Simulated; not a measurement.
## I(V) of Fe(100) / 5.5 Å vacuum / Fe(100)

Aim: the current through Fe(100) / 5.5 Å vacuum / Fe(100) against voltage, with the density solved under bias.

Calculated with an electronic-structure code; plane-wave DFT, PBE, PAW files, collinear spin; density and current solved under bias between two reservoirs (Landauer), atoms on ideal sites; PAW set soft_1.

## 1. The starting structure

The cell holds 34 atoms: 34 Fe. Cell: a = 2.866 Å, b = 2.866 Å, c = 65.364 Å, α = 90.0°, β = 90.0°, γ = 90.0°. It derives from Fe. Regions: left lead, 17 atoms (17 Fe); right lead, 17 atoms (17 Fe). Vacuum lies along c.

## 2. Parallel moments

The density is solved on a 7×7 mesh with one point along the slab's normal, since vacuum closes the cell; the transmission takes a finer 18×18 mesh, because tunnelling weighs small parts of the zone. The current is taken at 300 K, and the energy step of 0.036 eV resolves that Fermi function; the density is filled with the wider smearing of 0.1 eV, which the coarser mesh needs. The outer part of each lead acts as a reservoir.

Contents of input.yaml:

```yaml
crystal:
  lattice:
    - [2.8665, 0.0, 0.0]
    - [0.0, 2.8665, 0.0]
    - [0.0, 0.0, 65.364]
  atoms:
    - { symbol: Fe, position: [0.0, 0.0, 0.1070925892], spin: 3.0 }
    - { symbol: Fe, position: [0.5, 0.5, 0.1290197968], spin: 3.0 }
    - { symbol: Fe, position: [0.0, 0.0, 0.1509470045], spin: 3.0 }
    - { symbol: Fe, position: [0.5, 0.5, 0.1728742121], spin: 3.0 }
    - { symbol: Fe, position: [0.0, 0.0, 0.1948014197], spin: 3.0 }
    - { symbol: Fe, position: [0.5, 0.5, 0.2167286274], spin: 3.0 }
    - { symbol: Fe, position: [0.0, 0.0, 0.238655835], spin: 3.0 }
    - { symbol: Fe, position: [0.5, 0.5, 0.2605830427], spin: 3.0 }
    - { symbol: Fe, position: [0.0, 0.0, 0.2825102503], spin: 3.0 }
    - { symbol: Fe, position: [0.5, 0.5, 0.3044374579], spin: 3.0 }
    - { symbol: Fe, position: [0.0, 0.0, 0.3263646656], spin: 3.0 }
    - { symbol: Fe, position: [0.5, 0.5, 0.3482918732], spin: 3.0 }
    - { symbol: Fe, position: [0.0, 0.0, 0.3702190808], spin: 3.0 }
    - { symbol: Fe, position: [0.5, 0.5, 0.3921462885], spin: 3.0 }
    - { symbol: Fe, position: [0.0, 0.0, 0.4140734961], spin: 3.0 }
    - { symbol: Fe, position: [0.5, 0.5, 0.4360007038], spin: 3.0 }
    - { symbol: Fe, position: [0.0, 0.0, 0.4579279114], spin: 3.0 }
    - { symbol: Fe, position: [0.0, 0.0, 0.5420720886], spin: 3.0 }
    - { symbol: Fe, position: [0.5, 0.5, 0.5639992962], spin: 3.0 }
    - { symbol: Fe, position: [0.0, 0.0, 0.5859265039], spin: 3.0 }
    - { symbol: Fe, position: [0.5, 0.5, 0.6078537115], spin: 3.0 }
    - { symbol: Fe, position: [0.0, 0.0, 0.6297809192], spin: 3.0 }
    - { symbol: Fe, position: [0.5, 0.5, 0.6517081268], spin: 3.0 }
    - { symbol: Fe, position: [0.0, 0.0, 0.6736353344], spin: 3.0 }
    - { symbol: Fe, position: [0.5, 0.5, 0.6955625421], spin: 3.0 }
    - { symbol: Fe, position: [0.0, 0.0, 0.7174897497], spin: 3.0 }
    - { symbol: Fe, position: [0.5, 0.5, 0.7394169573], spin: 3.0 }
    - { symbol: Fe, position: [0.0, 0.0, 0.761344165], spin: 3.0 }
    - { symbol: Fe, position: [0.5, 0.5, 0.7832713726], spin: 3.0 }
    - { symbol: Fe, position: [0.0, 0.0, 0.8051985803], spin: 3.0 }
    - { symbol: Fe, position: [0.5, 0.5, 0.8271257879], spin: 3.0 }
    - { symbol: Fe, position: [0.0, 0.0, 0.8490529955], spin: 3.0 }
    - { symbol: Fe, position: [0.5, 0.5, 0.8709802032], spin: 3.0 }
    - { symbol: Fe, position: [0.0, 0.0, 0.8929074108], spin: 3.0 }
magnetization:
  spin_polarized: true
kpoints:
  mp_grid: { grid: [7, 7, 1] }
hamiltonian:
  xc: pbe
  pseudopotentials: { kind: paw, paw: { folder: soft_1 } }
scf:
  occupations: { method: fermi_dirac, width: 0.1 }
  max_iter: 80
output:
  current_voltage:
    leads: [[7, 9], [24, 26]]
    bias: [0.2, 0.5, 1.0]
    kmesh: [18, 18]
    de: 0.036
    electrode_ends: [16, 17]
  write_potential: true
  write_density: true
  volumetric_format: npy
```

Command:

```sh
$ dft run input.yaml --threads 4 --pin off --max-ram 15360MiB --backend cpu --events-out ev --progress --plain --runs-dir out
```

Numbers of over 12 decimals in the logs are rounded to 6 here.

The program printed:

```text
Engine: dft, aarch64-unknown-linux-gnu
Pseudopotentials: kind: paw
Pseudopotential: Fe, paw, valence charge 16, recommended cutoff 420 eV (normal), soft_1/Fe.paw
Functional definition: PBE
  parameter kappa = 0.804
  parameter beta = 0.066725
  exchange = pbe_x(kappa = kappa, mu = beta*pi^2/3)
  correlation = pbe_c(beta = beta)
Crystal: 34 atoms, lattice volume = 537.084 Å³
Basis set: ecut = 420 eV, 10511 PW (Γ)
Bands: 388, of which v1, the nominal top of the filled ones, is band 272 counted from 1 (271 counted from 0)
Symmetry: 16 space group operations
Space group: P4/mmm (ITA 123), of the structure as read, at distance tolerance 8.1e-5 Å
Magnetic group: BNS 123.339 (UNI 999), of the structure as read, at distance tolerance 8.1e-5 Å
k-points: 10 of 49
Non-local potential: Fe, projectors of the file, l = 0: 3, l = 1: 2, l = 2: 3, l = 3: 1
PAW form: soft (Blöchl's): semilocal exchange-correlation on the pseudo side does not see the compensation charge
PAW one-centre angular grid: Fe, 590 points (default); XC on 64 Gauss nodes
Initial density: superposition of atomic densities (neutral atoms: chi_scale 0, normalization atom)
Starting moments: Σ|m| = 102 μB on 34 of 34 sites
Initial wavefunctions: pseudopotential atomic-orbital guess
Functional: x = pbe(κ = 0.804, μ = 0.219515), c = pbe(β = 0.066725)
SCF iter   1: F=—  HF=-152331.680658 eV  |F-HF|=—  |Δ(HF+E_count)|=         —  Δρ=8.02e-2 (↑8.02e-2 ↓5.34e-2)  dr2=1.38e2  dr2_m=1.32e1  M=80.610 μB ∫|m|=81.919 μB  β_m=0.30  ethr=3.10e-3  ⟨swp⟩=6.5  Hψ=30516  notcnv=0  defer=579
Mixer restart at iter 1: flushing history
preconditioner: auto → LDOS  [metal: Δε(μ)=0.002 eV  Ē_g=7.742 eV  σ=0.100 eV  W_gap=0.00  n_scr=196 (ndim 8)  ℏωp=26.4 eV  f_vac=0.219  D(μ)=27.89/eV (n_scr^D=242)]
spin=Collinear: LDOS preconditioning applied to the charge; magnetization (m = ρ↑ − ρ↓) channel mixes plain (no charge-response kernel on spin).
SCF iter   2: F=—  HF=-152312.912390 eV  |F-HF|=—  |Δ(HF+E_count)|=    1.88e1  Δρ=2.76e-2 (↑1.62e-2 ↓2.76e-2)  dr2=1.16e1  dr2_m=1.97e0  M=84.462 μB ∫|m|=86.698 μB  β_m=0.32  ethr=3.10e-3  ⟨swp⟩=3.3  Hψ=14714  notcnv=0  defer=1074
SCF iter   3: F=—  HF=-152322.243116 eV  |F-HF|=—  |Δ(HF+E_count)|=    9.33e0  Δρ=1.70e-2 (↑1.39e-2 ↓1.70e-2)  dr2=1.98e-1  dr2_m=1.10e0  M=82.313 μB ∫|m|=85.010 μB  β_m=0.39  ethr=2.13e-3  ⟨swp⟩=2.9  Hψ=10290  notcnv=0  defer=1088
SCF iter   4: F=—  HF=-152327.679987 eV  |F-HF|=—  |Δ(HF+E_count)|=    5.44e0  Δρ=1.02e-2 (↑8.47e-3 ↓1.02e-2)  dr2=7.74e-1  dr2_m=3.97e-1  M=81.507 μB ∫|m|=84.660 μB  β_m=0.70  ethr=3.65e-5  ⟨swp⟩=2.9  Hψ=16539  notcnv=0  defer=1090
SCF iter   5: F=—  HF=-152330.952692 eV  |F-HF|=—  |Δ(HF+E_count)|=    3.27e0  Δρ=6.32e-3 (↑6.32e-3 ↓5.12e-3)  dr2=3.78e-1  dr2_m=8.48e-2  M=81.359 μB ∫|m|=84.972 μB  β_m=0.58  ethr=3.65e-5  ⟨swp⟩=2.5  Hψ=14102  notcnv=0  defer=1090
SCF iter   6: F=—  HF=-152331.582647 eV  |F-HF|=—  |Δ(HF+E_count)|=   6.30e-1  Δρ=2.60e-3 (↑2.60e-3 ↓2.25e-3)  dr2=1.74e-1  dr2_m=4.38e-3  M=80.995 μB ∫|m|=84.835 μB  β_m=0.56  ethr=3.65e-5  ⟨swp⟩=2.2  Hψ=14979  notcnv=0  defer=1077
SCF iter   7: F=—  HF=-152331.668601 eV  |F-HF|=—  |Δ(HF+E_count)|=   8.60e-2  Δρ=6.95e-4 (↑6.95e-4 ↓6.30e-4)  dr2=2.89e-2  dr2_m=7.77e-4  M=80.642 μB ∫|m|=84.597 μB  β_m=0.57  ethr=3.19e-5  ⟨swp⟩=2.0  Hψ=11307  notcnv=0  defer=1077
SCF iter   8: F=—  HF=-152331.669726 eV  |F-HF|=—  |Δ(HF+E_count)|=   1.12e-3  Δρ=5.57e-4 (↑5.57e-4 ↓2.16e-4)  dr2=1.77e-3  dr2_m=4.65e-4  M=80.536 μB ∫|m|=84.522 μB  β_m=0.59  ethr=5.31e-6  ⟨swp⟩=2.0  Hψ=9982  notcnv=0  defer=1077
SCF iter   9: F=—  HF=-152331.669700 eV  |F-HF|=—  |Δ(HF+E_count)|=   2.65e-5  Δρ=2.05e-4 (↑2.05e-4 ↓1.84e-4)  dr2=3.23e-4  dr2_m=1.24e-4  M=80.549 μB ∫|m|=84.532 μB  β_m=0.61  ethr=3.25e-7  ⟨swp⟩=3.1  Hψ=13265  notcnv=0  defer=1077
SCF iter  10: F=—  HF=-152331.669703 eV  |F-HF|=—  |Δ(HF+E_count)|=   2.88e-6  Δρ=1.29e-4 (↑1.29e-4 ↓6.52e-5)  dr2=1.44e-4  dr2_m=3.19e-5  M=80.548 μB ∫|m|=84.532 μB  β_m=0.58  ethr=5.93e-8  ⟨swp⟩=2.7  Hψ=12120  notcnv=0  defer=1077
SCF iter  11: F=—  HF=-152331.669697 eV  |F-HF|=—  |Δ(HF+E_count)|=   5.78e-6  Δρ=5.10e-5 (↑5.10e-5 ↓2.11e-5)  dr2=2.04e-5  dr2_m=2.82e-6  M=80.547 μB ∫|m|=84.532 μB  β_m=0.55  ethr=2.64e-8  ⟨swp⟩=2.0  Hψ=10120  notcnv=0  defer=1077
SCF iter  12: F=—  HF=-152331.669698 eV  |F-HF|=—  |Δ(HF+E_count)|=   1.39e-6  Δρ=2.82e-5 (↑2.82e-5 ↓1.43e-5)  dr2=6.15e-6  dr2_m=6.58e-7  M=80.551 μB ∫|m|=84.535 μB  β_m=0.49  ethr=3.74e-9  ⟨swp⟩=2.8  Hψ=14337  notcnv=0  defer=1077
SCF iter  13: F=—  HF=-152331.669698 eV  |F-HF|=—  |Δ(HF+E_count)|=   1.38e-7  Δρ=9.36e-6 (↑9.36e-6 ↓5.91e-6)  dr2=1.65e-6  dr2_m=1.84e-7  M=80.550 μB ∫|m|=84.534 μB  β_m=0.63  ethr=1.13e-9  ⟨swp⟩=2.4  Hψ=12160  notcnv=0  defer=1077
SCF iter  14: F=—  HF=-152331.669699 eV  |F-HF|=—  |Δ(HF+E_count)|=   4.97e-7  Δρ=3.98e-6 (↑3.98e-6 ↓2.51e-6)  dr2=4.63e-7  dr2_m=2.11e-8  M=80.550 μB ∫|m|=84.534 μB  β_m=0.61  ethr=3.03e-10  ⟨swp⟩=2.4  Hψ=10700  notcnv=0  defer=1077
SCF iter  15: F=—  HF=-152331.669699 eV  |F-HF|=—  |Δ(HF+E_count)|=   9.70e-8  Δρ=3.58e-6 (↑3.58e-6 ↓1.38e-6)  dr2=1.29e-7  dr2_m=1.51e-8  M=80.550 μB ∫|m|=84.533 μB  β_m=0.50  ethr=8.51e-11  ⟨swp⟩=2.5  Hψ=12110  notcnv=0  defer=1077
SCF iter  16: F=—  HF=-152331.669699 eV  |F-HF|=—  |Δ(HF+E_count)|=   5.38e-9  Δρ=1.19e-6 (↑1.19e-6 ↓5.85e-7)  dr2=1.45e-8  dr2_m=1.51e-9  M=80.550 μB ∫|m|=84.533 μB  β_m=0.48  ethr=2.37e-11  ⟨swp⟩=2.6  Hψ=12015  notcnv=0  defer=1077
SCF iter  17: F=-152331.669699 eV  HF=-152331.669699 eV  |F-HF|=5.92e-8  |Δ(HF+E_count)|=   7.92e-9  Δρ=7.00e-7 (↑7.00e-7 ↓4.22e-7)  dr2=6.13e-8  dr2_m=3.25e-10  M=80.550 μB ∫|m|=84.533 μB  ethr=2.66e-12  ⟨swp⟩=12.4  Hψ=44534  notcnv=0
SCF 1 converged in 17 iterations: F = -152331.669699 eV  dr2 = 6.13e-8
  greatest PAW one-centre occupation: 1.001 electrons in one spin orbital (limit 2), on the Fe atom at site 17 (counted from 0), in its partial waves of l = 1
bias +0 V, iteration  1: dr2 2.34e-1 eV, mean Fermi level 12.2638 eV
bias +0 V, iteration  2: dr2 1.20e-1 eV, mean Fermi level 12.2664 eV
bias +0 V, iteration  3: dr2 3.38e-3 eV, mean Fermi level 12.2620 eV
bias +0 V, iteration  4: dr2 7.82e-4 eV, mean Fermi level 12.2660 eV
bias +0 V, iteration  5: dr2 8.08e-4 eV, mean Fermi level 12.2660 eV
bias +0 V, iteration  6: dr2 2.69e-4 eV, mean Fermi level 12.2664 eV
bias +0 V, iteration  7: dr2 2.19e-4 eV, mean Fermi level 12.2656 eV
bias +0 V, iteration  8: dr2 1.72e-5 eV, mean Fermi level 12.2667 eV
bias +0 V, iteration  9: dr2 9.71e-5 eV, mean Fermi level 12.2665 eV
bias +0 V, iteration 10: dr2 2.76e-5 eV, mean Fermi level 12.2663 eV
bias +0 V, iteration 11: dr2 7.80e-7 eV, mean Fermi level 12.2663 eV
bias +0 V, iteration 12: dr2 5.34e-7 eV, mean Fermi level 12.2665 eV
bias +0 V, iteration 13: dr2 1.94e-7 eV, mean Fermi level 12.2664 eV
bias +0 V, iteration 14: dr2 8.21e-8 eV, mean Fermi level 12.2664 eV
bias +0.2 V, iteration  1: dr2 2.38e2 eV, mean Fermi level 12.2707 eV
bias +0.2 V, iteration  2: dr2 4.29e1 eV, mean Fermi level 12.2654 eV
bias +0.2 V, iteration  3: dr2 4.04e0 eV, mean Fermi level 12.2662 eV
bias +0.2 V, iteration  4: dr2 2.00e-1 eV, mean Fermi level 12.2712 eV
bias +0.2 V, iteration  5: dr2 8.14e-2 eV, mean Fermi level 12.2638 eV
bias +0.2 V, iteration  6: dr2 8.33e-2 eV, mean Fermi level 12.2686 eV
bias +0.2 V, iteration  7: dr2 3.12e-1 eV, mean Fermi level 12.2613 eV
bias +0.2 V, iteration  8: dr2 5.00e-3 eV, mean Fermi level 12.2690 eV
bias +0.2 V, iteration  9: dr2 5.71e-3 eV, mean Fermi level 12.2672 eV
bias +0.2 V, iteration 10: dr2 4.48e-3 eV, mean Fermi level 12.2674 eV
bias +0.2 V, iteration 11: dr2 1.46e-3 eV, mean Fermi level 12.2671 eV
bias +0.2 V, iteration 12: dr2 5.55e-5 eV, mean Fermi level 12.2673 eV
bias +0.2 V, iteration 13: dr2 6.93e-5 eV, mean Fermi level 12.2671 eV
bias +0.2 V, iteration 14: dr2 2.72e-5 eV, mean Fermi level 12.2672 eV
bias +0.2 V, iteration 15: dr2 4.44e-5 eV, mean Fermi level 12.2671 eV
bias +0.2 V, iteration 16: dr2 3.60e-6 eV, mean Fermi level 12.2672 eV
bias +0.2 V, iteration 17: dr2 1.34e-6 eV, mean Fermi level 12.2672 eV
bias +0.2 V, iteration 18: dr2 8.10e-7 eV, mean Fermi level 12.2672 eV
bias +0.2 V, iteration 19: dr2 1.28e-7 eV, mean Fermi level 12.2672 eV
bias +0.2 V, iteration 20: dr2 1.63e-7 eV, mean Fermi level 12.2672 eV
bias +0.2 V, iteration 21: dr2 7.91e-8 eV, mean Fermi level 12.2672 eV
bias +0.5 V, iteration  1: dr2 6.05e1 eV, mean Fermi level 12.2691 eV
bias +0.5 V, iteration  2: dr2 9.57e0 eV, mean Fermi level 12.2659 eV
bias +0.5 V, iteration  3: dr2 1.08e0 eV, mean Fermi level 12.2677 eV
bias +0.5 V, iteration  4: dr2 2.44e-2 eV, mean Fermi level 12.2709 eV
bias +0.5 V, iteration  5: dr2 2.63e-2 eV, mean Fermi level 12.2685 eV
bias +0.5 V, iteration  6: dr2 3.74e-2 eV, mean Fermi level 12.2696 eV
bias +0.5 V, iteration  7: dr2 2.73e-2 eV, mean Fermi level 12.2672 eV
bias +0.5 V, iteration  8: dr2 1.34e-3 eV, mean Fermi level 12.2681 eV
bias +0.5 V, iteration  9: dr2 9.81e-4 eV, mean Fermi level 12.2680 eV
bias +0.5 V, iteration 10: dr2 5.58e-4 eV, mean Fermi level 12.2686 eV
bias +0.5 V, iteration 11: dr2 3.20e-4 eV, mean Fermi level 12.2682 eV
bias +0.5 V, iteration 12: dr2 2.01e-4 eV, mean Fermi level 12.2683 eV
bias +0.5 V, iteration 13: dr2 4.34e-5 eV, mean Fermi level 12.2683 eV
bias +0.5 V, iteration 14: dr2 7.42e-6 eV, mean Fermi level 12.2683 eV
bias +0.5 V, iteration 15: dr2 4.15e-6 eV, mean Fermi level 12.2683 eV
bias +0.5 V, iteration 16: dr2 2.95e-6 eV, mean Fermi level 12.2683 eV
bias +0.5 V, iteration 17: dr2 1.88e-6 eV, mean Fermi level 12.2683 eV
bias +0.5 V, iteration 18: dr2 1.82e-6 eV, mean Fermi level 12.2683 eV
bias +0.5 V, iteration 19: dr2 8.97e-7 eV, mean Fermi level 12.2683 eV
bias +0.5 V, iteration 20: dr2 1.05e-6 eV, mean Fermi level 12.2683 eV
bias +0.5 V, iteration 21: dr2 1.88e-7 eV, mean Fermi level 12.2683 eV
bias +0.5 V, iteration 22: dr2 9.27e-8 eV, mean Fermi level 12.2683 eV
bias +1 V, iteration  1: dr2 4.48e-2 eV, mean Fermi level 12.2710 eV
bias +1 V, iteration  2: dr2 6.48e-3 eV, mean Fermi level 12.2716 eV
bias +1 V, iteration  3: dr2 1.62e-3 eV, mean Fermi level 12.2714 eV
bias +1 V, iteration  4: dr2 3.40e-3 eV, mean Fermi level 12.2715 eV
bias +1 V, iteration  5: dr2 1.74e-3 eV, mean Fermi level 12.2713 eV
bias +1 V, iteration  6: dr2 4.47e-5 eV, mean Fermi level 12.2715 eV
bias +1 V, iteration  7: dr2 3.92e-5 eV, mean Fermi level 12.2714 eV
bias +1 V, iteration  8: dr2 2.02e-5 eV, mean Fermi level 12.2715 eV
bias +1 V, iteration  9: dr2 3.57e-5 eV, mean Fermi level 12.2714 eV
bias +1 V, iteration 10: dr2 8.41e-6 eV, mean Fermi level 12.2715 eV
bias +1 V, iteration 11: dr2 3.56e-6 eV, mean Fermi level 12.2714 eV
bias +1 V, iteration 12: dr2 2.42e-6 eV, mean Fermi level 12.2714 eV
bias +1 V, iteration 13: dr2 6.44e-7 eV, mean Fermi level 12.2714 eV
bias +1 V, iteration 14: dr2 9.60e-8 eV, mean Fermi level 12.2714 eV
transmission: 363 of 3630 steps passed
transmission: 726 of 3630 steps passed
[...]
transmission: 4070 of 4070 steps passed
WARN: The output density's exchange-correlation potential varies sharply where the density is thin. Do not read a vacuum level from v_tot or v_xc, or from such a field of the output density. On a cell that repeats whose density bears no net charge and no dipole along the vacuum's axis use v_es (v_loc + v_h of the components); under efield.dipole_correction with no amplitude use v_es + v_field, which holds any externa [...]
SCF converged after 17 iterations
Magnetization: 80.5499 μB (312.2749 up, 231.7251 down)
Absolute magnetization: 84.5372 μB (∫|ρ↑−ρ↓|, with the PAW one-centre terms)
Spin contamination: 1.4157 ħ² per cell (⟨S²⟩ above its minimum at these occupations)
Per-site moments (μB) at R_I (Å): [(2.983618, 1.024016), (2.415431, 1.024016), (2.413187, 1.024016), (2.292576, 1.024016), (2.296064, 1.024016), (2.275590, 1.024016), (2.279360, 1.024016), (2.271048, 1.024016), (2.275672, 1.024016), (2.271134, 1.024016), (2.279105, 1.024016), (2.275911, 1.024016), (2.295373, 1.024016), (2.292996, 1.024016), (2.411778, 1.024016), (2.415355, 1.024016), (2.988555, 1.024016), (2.988555,  [...]
Free energy (F): -152331.669699 eV
Harris-Foulkes:  -152331.669699 eV  (|F-HF|=5.92e-8)
Internal energy: -152330.507334 eV  (E = F + TS)
E sigma→0 (E₀):  -152331.088516 eV
Entropy (-TS):   -1.162365 eV (-34.187 meV/atom)
Fermi energy:    12.260526 eV
--- Per-component energies (eV) ---
  E_band       = -10581.665807
  E_kinetic    = 11191.021027
  E_local      = -1101809.670683  (includes V_loc(G=0)·N_el)
  E_nonlocal   = 9861.484804
  E_hartree    = 543024.350728
  E_xc         = -3741.173437
  E_vxc        = -4804.130152  (∫ρ·V_xc dr)
  E_paw        = -46994.089636  (= ΣΔE_a)
  E_vpaw       = -11069.303993  (= ΣTr[D̂ρ^β])
  E_aug_tail   = -0.036203  (compensation charges beyond the density's cutoff)
  E_ewald      = 436137.606065
  E_smearing   = -1.162365  (= −TS)
  E_closure    = -0.000000  (closes the sum)
  Σ components = -152331.669699   (vs F -152331.669699, Δ=0.00e0)
--- Band table (eV; the first three rows and the last of 20) ---
  k-point 0 ↑: bands = [... 268 lower, 11.0519, 11.0519, 11.0541, 11.0541, 11.1496, 11.1496, 11.1935, 11.1942, ... 112 higher]
  k-point 1 ↑: bands = [... 268 lower, 11.0158, 11.0165, 11.0279, 11.0296, 11.1212, 11.1223, 11.2020, 11.2035, ... 112 higher]
  k-point 2 ↑: bands = [... 268 lower, 11.0505, 11.0511, 11.0595, 11.0602, 11.0639, 11.0657, 11.1173, 11.1174, ... 112 higher]
  k-point 9 ↓: bands = [... 268 lower, 14.1941, 14.1941, 14.1959, 14.1970, 14.2149, 14.2150, 14.2183, 14.2185, ... 112 higher]
--- Current–voltage curve ---
  leads      : [7, 9] from 7.00 to 29.93 and [24, 26] from 35.43 to 58.36 Å, reservoirs outside 21.59 and 43.77
  electrodes : end at 29.93 and 35.43 Å
  density    : 410 bands, filled at a thermal energy of 1.000e-1 eV; current at 300 K
  bias (V)   current (A)   every other point   every other energy   edges, levels   drop (V)   electrons moved   misfit (meV)   iterations
        +0      0.0000e0            0.0000e0             0.0000e0        0.0000e0     +0.000            0.00e0           40.6   14
      +0.2     5.8903e-7           4.8760e-7            5.9837e-7       6.7630e-9     +0.197           2.91e-3           40.9   21
      +0.5     1.3921e-6           1.3327e-6            1.4019e-6       1.6841e-8     +0.492           7.19e-3           41.5   22
        +1     2.6224e-6           2.3799e-6            2.6322e-6       3.7353e-7     +0.981           1.48e-2           41.7   14
  At 0 V the conductance is 4.6675e-6 S, 5.6805e13 S/m².
```

It took 1.5 h on 4 threads of Arm Neoverse V1, shared host; peak memory 7.5 GiB.

Numbers from this step:

* free energy: -152331.6697 eV
* energy at zero smearing: -152331.0885 eV
* Fermi energy: 12.26 eV
* magnetization: 80.55 μB
* absolute magnetization: 84.54 μB
* conductance at 0 V: 5.68e13 S/m²
* conductance at 0 V per cell: 0.06024 G₀
* current at 0.2 V: 5.89e-7 A
* voltage drop at 0.2 V: 0.1973 V
* current at 0.5 V: 1.39e-6 A
* voltage drop at 0.5 V: 0.4919 V
* current at 1 V: 2.62e-6 A
* voltage drop at 1 V: 0.9807 V
* cell area: 8.217 Å²
* I/V at the lowest positive bias, per cell: 0.03801 G₀

Cell area 8.217 Å². Table of current through one cell by bias:

```
bias (V)  I (μA)  current ampere up (μA)  current_ampere down (μA)
   0.000       0                       0                         0
   0.200   0.589                   0.290                     0.299
   0.500    1.39                   0.736                     0.656
   1.000    2.62                    1.46                      1.16
```

Curves for up to five of the biases; the window between the two Fermi levels is ±V/2. Table of transmission per spin, zone mean, spin up by energy, zero at the mean Fermi level; read off at these points:

```
energy (eV)     0 V   0.2 V   0.5 V      1 V
     -0.792       -       -       -   0.0152
     -0.720       -       -       -  0.00705
     -0.648       -       -       -  0.00626
     -0.540       -       -  0.0195   0.0204
     -0.468       -       -  0.0215   0.0214
     -0.396       -       -  0.0243   0.0217
     -0.324       -  0.0266  0.0256   0.0235
     -0.252  0.0303  0.0299  0.0285   0.0266
     -0.144  0.0321  0.0332  0.0321   0.0311
     -0.072  0.0353  0.0351  0.0343   0.0364
      0.000  0.0377  0.0373  0.0368   0.0375
      0.072  0.0397  0.0391  0.0401   0.0409
      0.144  0.0469  0.0420  0.0510   0.0470
      0.216  0.0535  0.0458  0.0466   0.0454
      0.252  0.0457  0.0457  0.0476   0.0479
      0.324       -  0.0558  0.0512   0.0513
      0.396       -       -  0.0525   0.0513
      0.468       -       -  0.0572   0.0582
      0.540       -       -  0.0657   0.0604
      0.648       -       -       -   0.0667
      0.720       -       -       -   0.0695
      0.792       -       -       -   0.0738
```

(Part 1 of 2 ends here.)

[Logs are printed without paths, hosts, clocks, repeated set-up lines and the standing remarks that a program may print on its own settings, such as how far it seeks lower states.]

[Hosts, paths, dates, database ids (printed as entryN), source tags and the programs' standing remarks are cut or masked in the printed files.]
